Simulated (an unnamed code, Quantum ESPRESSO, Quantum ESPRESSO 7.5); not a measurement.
**Nb(100), 5 layers, one monolayer of Au on bridge sites: vacuum level and surface dipole**

Wanted: work functions and the surface dipole of Nb(100), 5 layers, one monolayer of Au on bridge sites at several levels, with their cost.

Method: plane-wave DFT, PBE, GBRV ultrasoft pseudopotentials (geometry and cross-check by the unnamed code with PAW datasets; geometry under PBE), in Quantum ESPRESSO 7.5.

## Step 1: Starting point

The cell holds 6 atoms: 5 Nb and 1 Au. Cell: a = 3.300 Å, b = 3.300 Å, c = 25.600 Å, α = 90.0°, β = 90.0°, γ = 90.0°. It derives from Nb. Vacuum lies along c.

## Step 2: Geometry from the unnamed code

The geometry comes first, from a plane-wave PAW code, so that the later runs on this slab share one structure.

input.yaml reads:

```yaml
crystal:
  lattice:
    - [3.3, 0.0, 0.0]
    - [0.0, 3.3, 0.0]
    - [0.0, 0.0, 25.6]
  atoms:
    - { symbol: Nb, position: [0.0, 0.0, 0.32421875] }
    - { symbol: Nb, position: [0.5, 0.5, 0.388671875] }
    - { symbol: Nb, position: [0.0, 0.0, 0.453125] }
    - { symbol: Nb, position: [0.5, 0.5, 0.517578125] }
    - { symbol: Nb, position: [0.0, 0.0, 0.58203125] }
    - { symbol: Au, position: [0.5, 0.0, 0.6799021079] }
kpoints:
  mp_grid: { grid: [8, 8, 1] }
hamiltonian:
  xc: pbe
scf:
  occupations: { method: fermi_dirac, width: 0.1 }
  convergence: { dr2_threshold: 1.0e-08 }
efield:
  axis: 3
  dipole_correction: true
  ramp_position: 0.97
  ramp_width: 0.04
relax:
  f_tol: 0.01
  constraints: [{ sites: [0, 1, 2] }]
output:
  write_potential: true
  write_density: true
  volumetric_format: npy
```

Started as:

```sh
$ dft run input.yaml --threads 4 --pin off --max-ram 8192MiB --backend cpu --events-out ev --progress --plain --runs-dir out
```

Numbers of over 12 decimals in the logs are rounded to 6 here.

The log of the run:

```text
Engine: dft, aarch64-unknown-linux-gnu
Pseudopotentials: kind: paw
Pseudopotential: Nb, paw, valence charge 13, recommended cutoff 420 eV (normal), Nb.paw
Pseudopotential: Au, paw, valence charge 19, recommended cutoff 420 eV (normal), Au.paw
Functional definition: PBE
  parameter kappa = 0.804
  parameter beta = 0.066725
  exchange = pbe_x(kappa = kappa, mu = beta*pi^2/3)
  correlation = pbe_c(beta = beta)
Crystal: 6 atoms, lattice volume = 278.784 Å³
Basis set: ecut = 420 eV, 5549 PW (Γ), exchange–correlation on 48×48×360 points (8 copies of the dense FFT grid, shifted against one another)
Bands: 51, of which v1, the nominal top of the filled ones, is band 42 counted from 1 (41 counted from 0)
Symmetry: 4 space group operations
Space group: Pmm2 (ITA 25), of the structure as read, at distance tolerance 6.5e-5 Å
k-points: 25 of 64
Non-local potential: Nb, projectors of the file, l = 0: 3, l = 1: 2, l = 2: 2, l = 3: 1
Non-local potential: Au, projectors of the file, l = 0: 3, l = 1: 2, l = 2: 2, l = 3: 1
PAW form: soft (Blöchl's): semilocal exchange-correlation on the pseudo side does not see the compensation charge
PAW one-centre angular grid: Nb, 590 points (default); XC on 64 Gauss nodes
PAW one-centre angular grid: Au, 590 points (default); XC on 64 Gauss nodes
Initial density: superposition of atomic densities (neutral atoms: chi_scale 0, normalization atom), corrected by the library's trained network
Initial wavefunctions: pseudopotential atomic-orbital guess
Functional: x = pbe(κ = 0.804, μ = 0.219515), c = pbe(β = 0.066725)
SCF iter   1: F=—  HF=-35907.706009 eV  |F-HF|=—  |Δ(HF+E_count)|=         —  Δρ=7.91e-3  dr2=2.71e0  ethr=1.77e-3  p=-0.055 e·Å  D=-3.58e-2 V/Å  ΔV_dip=0.92 eV  dr2_dipole=5.63e-2  V_vac-E_F(+/−)=4.88/3.97 eV  ⟨swp⟩=9.4  Hψ=5838  notcnv=0
efield: sawtooth ramp at fractional position 0.9700 (set: `efield.ramp_position`, or a place that a band, a saddle search or an elastic batch's reference lends), width 0.0400; the density the first Hamiltonian is built on has a dipole p = -0.055 e·Å; the dipole correction subtracts the counter field D = -3.58e-2 V/Å, which shifts the + side's vacuum level by +0.92 eV against the − side's; the planar-averaged density in the ramp window peaks in size at 2.3e-5 e/Å³
preconditioner: auto → LDOS  [metal: Δε(μ)=0.022 eV  Ē_g=3.596 eV  σ=0.100 eV  W_gap=0.06  n_scr=54 (ndim 8)  ℏωp=13.3 eV  f_vac=0.510  D(μ)=6.69/eV (n_scr^D=44)  β→1.0]
SCF iter   2: F=—  HF=-35907.630997 eV  |F-HF|=—  |Δ(HF+E_count)|=   7.50e-2  Δρ=3.95e-3  dr2=4.35e-1  ethr=1.77e-3  p=-0.049 e·Å  D=-3.20e-2 V/Å  ΔV_dip=0.82 eV  dr2_dipole=3.33e-3  V_vac-E_F(+/−)=4.43/3.61 eV  ⟨swp⟩=2.5  Hψ=1621  notcnv=0
SCF iter   3: F=—  HF=-35907.617588 eV  |F-HF|=—  |Δ(HF+E_count)|=   1.34e-2  Δρ=6.36e-4  dr2=6.75e-3  ethr=5.18e-4  p=-0.052 e·Å  D=-3.36e-2 V/Å  ΔV_dip=0.86 eV  dr2_dipole=2.76e-5  V_vac-E_F(+/−)=4.57/3.71 eV  ⟨swp⟩=2.0  Hψ=1419  notcnv=0
SCF iter   4: F=—  HF=-35907.618310 eV  |F-HF|=—  |Δ(HF+E_count)|=   7.22e-4  Δρ=3.36e-4  dr2=1.26e-3  ethr=8.04e-6  p=-0.049 e·Å  D=-3.17e-2 V/Å  ΔV_dip=0.81 eV  dr2_dipole=4.97e-9  V_vac-E_F(+/−)=4.51/3.70 eV  ⟨swp⟩=2.0  Hψ=1735  notcnv=0
SCF iter   5: F=—  HF=-35907.618233 eV  |F-HF|=—  |Δ(HF+E_count)|=   7.62e-5  Δρ=1.26e-4  dr2=9.38e-5  ethr=1.50e-6  p=-0.050 e·Å  D=-3.27e-2 V/Å  ΔV_dip=0.84 eV  dr2_dipole=2.25e-5  V_vac-E_F(+/−)=4.53/3.70 eV  ⟨swp⟩=2.0  Hψ=1723  notcnv=0
SCF iter   6: F=—  HF=-35907.618237 eV  |F-HF|=—  |Δ(HF+E_count)|=   3.91e-6  Δρ=5.34e-5  dr2=4.24e-5  ethr=1.12e-7  p=-0.050 e·Å  D=-3.22e-2 V/Å  ΔV_dip=0.82 eV  dr2_dipole=1.75e-7  V_vac-E_F(+/−)=4.53/3.70 eV  ⟨swp⟩=2.8  Hψ=1970  notcnv=0
SCF iter   7: F=—  HF=-35907.618239 eV  |F-HF|=—  |Δ(HF+E_count)|=   1.36e-6  Δρ=1.63e-5  dr2=5.31e-6  ethr=5.05e-8  p=-0.049 e·Å  D=-3.21e-2 V/Å  ΔV_dip=0.82 eV  dr2_dipole=6.27e-7  V_vac-E_F(+/−)=4.53/3.71 eV  ⟨swp⟩=2.0  Hψ=1634  notcnv=0
SCF iter   8: F=—  HF=-35907.618337 eV  |F-HF|=—  |Δ(HF+E_count)|=   9.85e-5  Δρ=6.90e-6  dr2=3.25e-7  ethr=6.32e-9  p=-0.049 e·Å  D=-3.20e-2 V/Å  ΔV_dip=0.82 eV  dr2_dipole=3.60e-9  V_vac-E_F(+/−)=4.53/3.71 eV  ⟨swp⟩=2.0  Hψ=1707  notcnv=0
SCF iter   9: F=—  HF=-35907.618337 eV  |F-HF|=—  |Δ(HF+E_count)|=   1.85e-8  Δρ=3.75e-6  dr2=8.73e-8  ethr=3.86e-10  p=-0.049 e·Å  D=-3.19e-2 V/Å  ΔV_dip=0.82 eV  dr2_dipole=9.65e-10  V_vac-E_F(+/−)=4.53/3.71 eV  ⟨swp⟩=2.2  Hψ=1938  notcnv=0
SCF iter  10: F=-35907.618337 eV  HF=-35907.618337 eV  |F-HF|=2.74e-9  |Δ(HF+E_count)|=   9.93e-9  Δρ=1.22e-6  dr2=9.51e-9  ethr=1.19e-11  p=-0.049 e·Å  D=-3.19e-2 V/Å  ΔV_dip=0.82 eV  dr2_dipole=4.88e-10  V_vac-E_F(+/−)=4.53/3.71 eV  ⟨swp⟩=8.7  Hψ=9490  notcnv=0
SCF 1 converged in 10 iterations: F = -35907.618337 eV  dr2 = 9.51e-9
  greatest PAW one-centre occupation: 1.000 electrons in one spin orbital (limit 2), on the Au atom at site 5 (counted from 0), in its partial waves of l = 0
relax step   1: F+E_penalty+E_count = -35907.61833727 eV  Δ(F+E_penalty+E_count) = +0.000e0 eV  max|allowed force component| = 1.142e0 eV/Å  Δτ_max = 0.0000 Å  (10 SCF iters, accepted)
Initial density: handed on by an earlier stage of this run
Initial wavefunctions: those handed on with the density
iter 1 solved again at ethr=2.53e-3 eV; its pass at ethr=3.10e-3 eV (dr2=2.12e0 eV) is discarded
SCF iter   1: F=—  HF=-35907.938315 eV  |F-HF|=—  |Δ(HF+E_count)|=         —  Δρ=1.21e-2  dr2=2.28e0  ethr=2.53e-3  p=-0.049 e·Å  D=-3.19e-2 V/Å  ΔV_dip=0.82 eV  dr2_dipole=1.03e-1  V_vac-E_F(+/−)=4.53/3.72 eV  ⟨swp⟩=1.0  Hψ=4369  notcnv=0
efield: sawtooth ramp at fractional position 0.9700 (set: `efield.ramp_position`, or a place that a band, a saddle search or an elastic batch's reference lends), width 0.0400; the density the first Hamiltonian is built on has a dipole p = -0.049 e·Å; the dipole correction subtracts the counter field D = -3.19e-2 V/Å, which shifts the + side's vacuum level by +0.82 eV against the − side's; the planar-averaged density in the ramp window peaks in size at 4.4e-6 e/Å³
preconditioner: auto → LDOS  [metal: Δε(μ)=0.024 eV  Ē_g=3.665 eV  σ=0.100 eV  W_gap=0.06  n_scr=54 (ndim 8)  ℏωp=13.3 eV  f_vac=0.515  D(μ)=7.57/eV (n_scr^D=54)  β→1.0]
SCF iter   2: F=—  HF=-35907.822354 eV  |F-HF|=—  |Δ(HF+E_count)|=   1.16e-1  Δρ=4.26e-3  dr2=1.17e-1  ethr=2.53e-3  p=-0.038 e·Å  D=-2.45e-2 V/Å  ΔV_dip=0.63 eV  dr2_dipole=1.97e-2  V_vac-E_F(+/−)=4.36/3.73 eV  ⟨swp⟩=2.4  Hψ=2024  notcnv=0
[...]
SCF iter   5: F=—  HF=-35907.860312 eV  |F-HF|=—  |Δ(HF+E_count)|=   1.14e-3  Δρ=2.92e-4  dr2=6.89e-4  ethr=6.19e-6  p=-0.038 e·Å  D=-2.47e-2 V/Å  ΔV_dip=0.63 eV  dr2_dipole=5.25e-6  V_vac-E_F(+/−)=4.35/3.72 eV  ⟨swp⟩=2.1  Hψ=2012  notcnv=0
SCF iter   6: F=—  HF=-35907.860199 eV  |F-HF|=—  |Δ(HF+E_count)|=   1.13e-4  Δρ=8.07e-5  dr2=2.62e-5  ethr=8.21e-7  p=-0.039 e·Å  D=-2.52e-2 V/Å  ΔV_dip=0.65 eV  dr2_dipole=3.54e-7  V_vac-E_F(+/−)=4.36/3.72 eV  ⟨swp⟩=2.0  Hψ=1855  notcnv=0
SCF iter   7: F=—  HF=-35907.860179 eV  |F-HF|=—  |Δ(HF+E_count)|=   2.08e-5  Δρ=1.77e-5  dr2=1.64e-6  ethr=3.12e-8  p=-0.039 e·Å  D=-2.53e-2 V/Å  ΔV_dip=0.65 eV  dr2_dipole=4.84e-8  V_vac-E_F(+/−)=4.37/3.72 eV  ⟨swp⟩=2.8  Hψ=2437  notcnv=0
SCF iter   8: F=—  HF=-35907.860282 eV  |F-HF|=—  |Δ(HF+E_count)|=   1.04e-4  Δρ=4.12e-6  dr2=4.29e-8  ethr=1.95e-9  p=-0.039 e·Å  D=-2.54e-2 V/Å  ΔV_dip=0.65 eV  dr2_dipole=1.59e-10  V_vac-E_F(+/−)=4.37/3.72 eV  ⟨swp⟩=2.2  Hψ=1770  notcnv=0
SCF iter   9: F=-35907.860283 eV  HF=-35907.860283 eV  |F-HF|=8.69e-9  |Δ(HF+E_count)|=   8.57e-8  Δρ=1.22e-6  dr2=3.91e-9  ethr=1.19e-11  p=-0.039 e·Å  D=-2.53e-2 V/Å  ΔV_dip=0.65 eV  dr2_dipole=8.48e-10  V_vac-E_F(+/−)=4.37/3.72 eV  ⟨swp⟩=10.8  Hψ=9410  notcnv=0
SCF 3 converged in 9 iterations: F = -35907.860283 eV  dr2 = 3.91e-9
relax step   3: F+E_penalty+E_count = -35907.86028255 eV  Δ(F+E_penalty+E_count) = -5.074e-2 eV  max|allowed force component| = 1.187e-1 eV/Å  Δτ_max = 0.1950 Å  (9 SCF iters, accepted)
[...]
relax step   4: F+E_penalty+E_count = -35907.86142134 eV  Δ(F+E_penalty+E_count) = -1.139e-3 eV  max|allowed force component| = 2.663e-2 eV/Å  Δτ_max = 0.0169 Å  (8 SCF iters, accepted)
SCF iter   1: F=—  HF=-35907.861486 eV  |F-HF|=—  |Δ(HF+E_count)|=         —  Δρ=2.60e-4  dr2=8.97e-4  ethr=5.03e-6  p=-0.040 e·Å  D=-2.58e-2 V/Å  ΔV_dip=0.66 eV  dr2_dipole=8.73e-6  V_vac-E_F(+/−)=4.38/3.72 eV  ⟨swp⟩=2.0  Hψ=1898  notcnv=0
efield: sawtooth ramp at fractional position 0.9700 (set: `efield.ramp_position`, or a place that a band, a saddle search or an elastic batch's reference lends), width 0.0400; the density the first Hamiltonian is built on has a dipole p = -0.040 e·Å; the dipole correction subtracts the counter field D = -2.58e-2 V/Å, which shifts the + side's vacuum level by +0.66 eV against the − side's; the planar-averaged density in the ramp window peaks in size at 4.1e-6 e/Å³
preconditioner: auto → LDOS  [metal: Δε(μ)=0.008 eV  Ē_g=3.831 eV  σ=0.100 eV  W_gap=0.02  n_scr=54 (ndim 8)  ℏωp=13.3 eV  f_vac=0.522  D(μ)=7.19/eV (n_scr^D=52)  β→1.0]
SCF iter   2: F=—  HF=-35907.861435 eV  |F-HF|=—  |Δ(HF+E_count)|=   5.04e-5  Δρ=9.12e-5  dr2=4.74e-5  ethr=1.07e-6  p=-0.039 e·Å  D=-2.56e-2 V/Å  ΔV_dip=0.66 eV  dr2_dipole=9.64e-6  V_vac-E_F(+/−)=4.37/3.72 eV  ⟨swp⟩=1.3  Hψ=1490  notcnv=0
SCF iter   3: F=—  HF=-35907.861418 eV  |F-HF|=—  |Δ(HF+E_count)|=   1.75e-5  Δρ=6.14e-5  dr2=3.62e-5  ethr=5.64e-8  p=-0.040 e·Å  D=-2.57e-2 V/Å  ΔV_dip=0.66 eV  dr2_dipole=1.86e-7  V_vac-E_F(+/−)=4.38/3.72 eV  ⟨swp⟩=2.6  Hψ=2465  notcnv=0
SCF iter   4: F=—  HF=-35907.861419 eV  |F-HF|=—  |Δ(HF+E_count)|=   1.02e-6  Δρ=2.08e-5  dr2=3.77e-6  ethr=4.31e-8  p=-0.040 e·Å  D=-2.57e-2 V/Å  ΔV_dip=0.66 eV  dr2_dipole=9.13e-8  V_vac-E_F(+/−)=4.38/3.72 eV  ⟨swp⟩=2.0  Hψ=1624  notcnv=0
SCF iter   5: F=—  HF=-35907.861515 eV  |F-HF|=—  |Δ(HF+E_count)|=   9.68e-5  Δρ=5.91e-6  dr2=5.06e-7  ethr=4.48e-9  p=-0.040 e·Å  D=-2.57e-2 V/Å  ΔV_dip=0.66 eV  dr2_dipole=4.02e-11  V_vac-E_F(+/−)=4.38/3.72 eV  ⟨swp⟩=2.0  Hψ=1774  notcnv=0
SCF iter   6: F=—  HF=-35907.861515 eV  |F-HF|=—  |Δ(HF+E_count)|=   2.34e-8  Δρ=1.71e-6  dr2=1.81e-8  ethr=6.02e-10  p=-0.040 e·Å  D=-2.57e-2 V/Å  ΔV_dip=0.66 eV  dr2_dipole=1.52e-9  V_vac-E_F(+/−)=4.38/3.72 eV  ⟨swp⟩=2.0  Hψ=1717  notcnv=0
SCF iter   7: F=-35907.861515 eV  HF=-35907.861515 eV  |F-HF|=2.74e-9  |Δ(HF+E_count)|=   5.24e-9  Δρ=4.82e-7  dr2=1.18e-9  ethr=1.19e-11  p=-0.040 e·Å  D=-2.57e-2 V/Å  ΔV_dip=0.66 eV  dr2_dipole=6.43e-12  V_vac-E_F(+/−)=4.38/3.72 eV  ⟨swp⟩=10.0  Hψ=9111  notcnv=0
SCF 5 converged in 7 iterations: F = -35907.861515 eV  dr2 = 1.18e-9
relax step   5: F+E_penalty+E_count = -35907.86151544 eV  Δ(F+E_penalty+E_count) = -9.410e-5 eV  max|allowed force component| = 1.753e-3 eV/Å  Δτ_max = 0.0030 Å  (7 SCF iters, accepted)
NSCF: frozen V_eff on 25 k-points
the band table was solved once a step of the walk had ended and its energy, with any forces and stress, was formed, with the checks that follow a solve (5817 applications of the Hamiltonian). They found nothing against the state; the energy, forces and stress were not computed again (output.eigenvalues in the input reference)
WARN: The output density's exchange-correlation potential varies sharply where the density is thin. Do not read a vacuum level from v_tot or v_xc, or from such a field of the output density. On a cell that repeats whose density bears no net charge and no dipole along the vacuum's axis use v_es (v_loc + v_h of the components); under efield.dipole_correction with no amplitude use v_es + v_field, which holds any externa [...]
SCF converged after 7 iterations
Free energy (F): -35907.861515 eV
Harris-Foulkes:  -35907.861515 eV  (|F-HF|=2.74e-9)
Internal energy: -35907.624345 eV  (E = F + TS)
E sigma→0 (E₀):  -35907.742930 eV
Entropy (-TS):   -0.237170 eV (-39.528 meV/atom)
Fermi energy:    4.649367 eV
Dipole field:    D = -0.025687 V/Å  (p = -0.039575 e·Å, saw-weighted, corrected)
Work function:   Φ+ = 4.3758 eV   Φ− = 3.7182 eV
Levels:          The Fermi level and band energies are counted from a zero that moves with the ramp; work functions are not
--- Per-component energies (eV) ---
  E_band       = -1705.435072
  E_kinetic    = 2571.559884
  E_local      = -91067.589298  (includes V_loc(G=0)·N_el)
  E_nonlocal   = 674.110853
  E_hartree    = 44175.063751
  E_xc         = -1100.844762
  E_vxc        = -1333.139800  (∫ρ·V_xc dr)
  E_paw        = -25074.081834  (= ΣΔE_a)
  E_vpaw       = -901.104396  (= ΣTr[D̂ρ^β])
  E_aug_tail   = 0.001440  (compensation charges beyond the density's cutoff)
  E_efield     = 0.000508  (sawtooth field / dipole correction)
  E_vefield    = 0.602686  (∫n·V_field dr)
  E_ewald      = 33914.155113
  E_smearing   = -0.237170  (= −TS)
  E_closure    = 0.000000  (closes the sum)
  Σ components = -35907.861515   (vs F -35907.861515, Δ=0.00e0)
--- Forces (eV/Å), atoms counted from 1 ---
  atom   1  Nb     0.00000000     0.00000000     1.14820168
  atom   2  Nb     0.00000000     0.00000000    -1.18362296
  atom   3  Nb     0.00000000     0.00000000     0.03569586
  atom   4  Nb     0.00000000     0.00000000     0.00175344
  atom   5  Nb     0.00000000     0.00000000    -0.00169085
  atom   6  Au     0.00000000     0.00000000    -0.00032144
  max |Σ_I F_I| component: 1.57e-5 eV/Å
--- Band table (eV; the first three rows and the last of 25) ---
  k-point 0: bands = [... 38 lower, 4.7348, 4.8491, 4.8492, 4.9981, 5.0625, 5.0837, 5.3386, 5.5877, ... 5 higher]
  k-point 1: bands = [... 38 lower, 4.4688, 4.4926, 4.5207, 4.7092, 5.1461, 5.1622, 5.2131, 5.3394, ... 5 higher]
  k-point 2: bands = [... 38 lower, 3.9128, 3.9947, 4.3999, 4.6549, 4.7278, 4.8945, 5.1104, 5.9123, ... 5 higher]
  k-point 24: bands = [... 38 lower, 3.6638, 3.6933, 4.7646, 4.9729, 6.0777, 6.2946, 6.8659, 7.0274, ... 5 higher]
--- Relaxed structure (5 steps of the walk, 5 accepted, 0 SCFs on fresh bases) ---
  F+E_penalty+E_count = -35907.86151544 eV   max|allowed force component| = 1.753e-3 eV/Å
  atoms:
    - { symbol: Nb, position: [0.0, 0.0, 0.32421875] }
    - { symbol: Nb, position: [0.5, 0.5, 0.388672] }
    - { symbol: Nb, position: [0.0, 0.0, 0.453125] }
    - { symbol: Nb, position: [0.5, 0.5, 0.518495] }
    - { symbol: Nb, position: [0.0, 0.0, 0.579722] }
    - { symbol: Au, position: [0.5, 0.0, 0.665260] }
```

Run time: 43 s. Hardware: 4 threads of Arm Neoverse V1, shared host; peak memory 0.74 GiB.

The steps of the relaxation:

```tsv
step	energy less that of the first step (eV)	largest force component (eV/Å)
1	0.0000	1.1422
2	-0.1912	0.4928
3	-0.2419	0.1187
4	-0.2431	0.0266
5	-0.2432	0.0018
```

Forces are held to the 4 operations that the run works with; a distortion that breaks them can't arise in this run.

The atoms that moved most (Å):

```tsv
atom	dx	dy	dz	length
Au6	0.000	0.000	-0.375	0.375
Nb5	0.000	0.000	-0.059	0.059
Nb4	0.000	0.000	0.023	0.023
```

The relaxed structure:

```xyz
6
Lattice="3.3000 0.0000 0.0000 0.0000 3.3000 0.0000 0.0000 0.0000 25.6000" Properties=species:S:1:pos:R:3
Nb    0.0000    0.0000    8.3000
Nb    1.6500    1.6500    9.9500
Nb    0.0000    0.0000   11.6000
Nb    1.6500    1.6500   13.2735
Nb    0.0000    0.0000   14.8409
Au    1.6500    0.0000   17.0307
```

The relaxation lowers the energy by 41 meV an atom. Held were the atoms numbered 1, 2 and 3; the forces quoted are those on the free ones.

Read from the output:

```
free energy                     : -35907.8615 eV
energy at zero smearing         : -35907.7429 eV
smearing term TS                : 0.2372 eV
Fermi energy                    : 4.649 eV
symmetry operations             : 4
work function of the upper face : 4.376 eV
work function of the lower face : 3.718 eV
dipole along the normal         : -0.03958 e·Å
```

(Part 1 of 6 ends here.)

[Logs are printed without paths, hosts, clocks, repeated set-up lines and the standing remarks that a program may print on its own settings, such as how far it seeks lower states.]

[Hosts, paths, dates, database ids (printed as entryN), source tags and the programs' standing remarks are cut or masked in the printed files.]

[Maps of the electrostatic potential energy from the unnamed code leave out the sawtooth potential of an applied field or a dipole correction, so their vacuum need not be flat; planar profiles and work functions include it.]
